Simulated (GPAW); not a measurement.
Work function of VGe2As4 monolayer at several levels. The cell holds 7 atoms: 4 As, 2 Ge and 1 V. Its edges and angles: a = 3.718 Å, b = 3.718 Å, c = 28.096 Å, α = 90.0°, β = 90.0°, γ = 120.0°. Vacuum lies along c. The calculation used GPAW, PAW setups; slab in vacuum (and 2 further levels or steps) in GPAW 26.7.0, with mode pw, cutoff 400 eV, PBE, k mesh (9, 9), fermi-dirac smearing, smearing width 0.05 eV, nbands 200, dipole on, probe 6.8 Å, vac 9 Å, collinear spin, starting moments 0 0 0 1 0 0 0 μB in one of its runs. The work function, both faces is 4.98 eV and the dipole along the normal is 0.0015 e Å, near the numerical noise. It took 9 runs, 2.1 h in all on 1 thread of Arm Neoverse V1, shared host (the runs of this entry). With plane waves and PBE the work function is 4.98 eV on the upper face and 4.98 eV on the lower. Over the sound runs of the table the upper face's work function spans 4.755 (lcao) to 5.291 eV (vdW-DF2). One magnetic start was tried; another order may lie lower. The layer's cell and atoms come from the relaxation; spin-orbit coupling and temperature are left out.

[Hosts, paths, dates, database ids (printed as entryN), source tags and the programs' standing remarks are cut or masked in the printed files.]
